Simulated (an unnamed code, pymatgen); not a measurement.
# Powder pattern of Ca2MnS4

Space group I4/mmm (no. 139), a = 4.4909 Å, c = 14.0265 Å.

| site | atom | x | y | z |
| --- | --- | --- | --- | --- |
| 2a | Mn | 0 | 0 | 0 |
| 4e | Ca | 1/2 | 1/2 | 0.1392 |
| 4e | S | 1/2 | 1/2 | 0.3327 |
| 4c | S | 0 | 1/2 | 0 |

A made-up structure: cell and coordinates come from a PBEsol relaxation of a made-up starting structure.

Q: Which lines appear with Ag Kα (mean) X-rays, λ = 0.560885 Å between 2° and 25°, and how strong are they (the 25 strongest lines; no thermal factor)?

| 2θ (°) | d (Å) | I | hkl |
| --- | --- | --- | --- |
| 4.583 | 7.0133 | 65.9 | 002 |
| 7.519 | 4.2770 | 18.9 | 101 |
| 9.935 | 3.2388 | 28.6 | 103 |
| 10.133 | 3.1755 | 69.9 | 110 |
| 11.127 | 2.8928 | 19.5 | 112 |
| 13.538 | 2.3792 | 44.9 | 105 |
| 13.685 | 2.3538 | 44.9 | 114 |
| 13.780 | 2.3378 | 40.5 | 006 |
| 14.349 | 2.2454 | 100.0 | 200 |
| 15.071 | 2.1385 | 12.8 | 202 |
| 16.218 | 1.9881 | 4.6 | 211 |
| 17.134 | 1.8826 | 15.9 | 116 |
| 17.483 | 1.8453 | 12.7 | 213 |
| 18.408 | 1.7533 | 7.3 | 008 |
| 19.777 | 1.6330 | 28.5 | 215 |
| 19.945 | 1.6194 | 52.3 | 206 |
| 20.347 | 1.5878 | 34.2 | 220 |
| 20.867 | 1.5486 | 4.7 | 222 |
| 22.689 | 1.4257 | 2.7 | 303 |
| 22.779 | 1.4201 | 12.7 | 310 |
| 23.247 | 1.3919 | 4.0 | 312 |
| 23.417 | 1.3819 | 13.4 | 208 |
| 24.520 | 1.3207 | 7.1 | 305 |
| 24.603 | 1.3163 | 14.6 | 314 |
| 24.657 | 1.3135 | 26.6 | 226 |

The strongest lines are 200 at 14.35°, 110 at 10.13° and 002 at 4.58°. Calculated with pymatgen: kinematic powder X-ray diffraction, neutral independent atoms without anomalous dispersion, Lorentz-polarisation factor of an unpolarised beam without monochromator.

Intensity goes as |F|² × multiplicity × Lorentz-polarisation factor, with F = Σ f exp(−B s²) × Σ exp 2πi(hx + ky + lz) over the elements, s = sin θ/λ (f in electrons):

| hkl | s (Å⁻¹) | Mn: f·T × phase sum | Ca: f·T × phase sum | S: f·T × phase sum | abs F | m | LP | I |
| --- | --- | --- | --- | --- | --- | --- | --- | --- |
| 200 | 0.223 | 18.25 × (2.00) | 13.64 × (4.00) | 10.54 × (8.00) | 175.4 | 4 | 125.3 | 100.0 |
| 110 | 0.157 | 20.51 × (2.00) | 15.52 × (4.00) | 12.35 × (0.00) | 103.1 | 4 | 253.5 | 69.9 |
| 116 | 0.266 | 16.83 × (2.00) | 12.52 × (2.04) | 9.62 × (0.00) | 59.2 | 8 | 87.2 | 15.9 |

For 200, |F| is 100 % of what all atoms in phase would give; for 116 it is 37 %.

Q: Which lines appear with neutrons of λ = 1.225 Å between 0° and 50°, and how strong are they (lines of intensity 1 or more; isotropic B of 0.76 Å² (Mn), 0.81 Å² (Ca) and 1.23 Å² (S))?

```csv
2θ (°),d (Å),I,hkl
10.021,7.0133,3.6,002
16.467,4.2770,37.6,101
20.119,3.5066,12.1,004
22.242,3.1755,6.8,110
24.448,2.8928,67.7,112
29.836,2.3792,1.2,105
30.166,2.3538,100.0,114
30.378,2.3378,8.5,006
31.659,2.2454,29.5,200
33.287,2.1385,1.3,202
35.888,1.9881,15.9,211
37.799,1.8910,13.7,204
39.111,1.8299,14.7,107
40.894,1.7533,1.1,008
44.058,1.6330,1.0,215
44.447,1.6194,15.1,206
45.382,1.5878,13.8,220
47.038,1.5349,2.3,118
48.597,1.4885,4.4,301
49.164,1.4724,6.9,109
```

The strongest lines are 114 at 30.17°, 112 at 24.45° and 101 at 16.47°. These are simulated lines (pymatgen; kinematic powder neutron diffraction, constant wavelength, bound coherent scattering lengths of natural elements, Lorentz factor 1/(sin² θ cos θ), nuclear scattering alone).

Intensity goes as |F|² × multiplicity × Lorentz factor, with F = Σ b exp(−B s²) × Σ exp 2πi(hx + ky + lz) over the elements, s = sin θ/λ (b in fm):

| hkl | s (Å⁻¹) | Mn: b·T × phase sum | Ca: b·T × phase sum | S: b·T × phase sum | abs F | m | L | I |
| --- | --- | --- | --- | --- | --- | --- | --- | --- |
| 114 | 0.212 | -3.60 × (2.00) | 4.53 × (-3.75) | 2.69 × (-5.95) | 40.2 | 8 | 15.3 | 100.0 |
| 202 | 0.234 | -3.58 × (2.00) | 4.50 × (-0.71) | 2.66 × (1.97) | 5.1 | 8 | 12.7 | 1.3 |
| 101 | 0.117 | -3.69 × (2.00) | 4.65 × (-2.56) | 2.80 × (1.99) | 13.7 | 8 | 49.3 | 37.6 |

For 114, |F| is 86 % of what all atoms in phase would give; for 202 it is 11 %.

Scattering powers: Mn Z = 25, b = -3.73 fm, Ca Z = 20, b = 4.7 fm and S Z = 16, b = 2.847 fm. Mn scatters neutrons with a negative length.

Wall times of the underlying runs (Ca2MnS4), all on 4 threads of Arm Neoverse V1, shared host:

| program | run | level | atoms | k-mesh | cutoff | wall time |
| --- | --- | --- | --- | --- | --- | --- |
| pymatgen | X-ray powder pattern | – | – | – | – | 1.3 s |
| pymatgen | neutron powder pattern | – | – | – | – | 1.3 s |
| unnamed code | cell relaxation | PBEsol, spin-polarised | 7 | 8×8×8 | 420 eV | 72 s |

[Logs are printed without paths, hosts, clocks, repeated set-up lines and the standing remarks that a program may print on its own settings, such as how far it seeks lower states.]

[A formula made up here can match a known compound.]
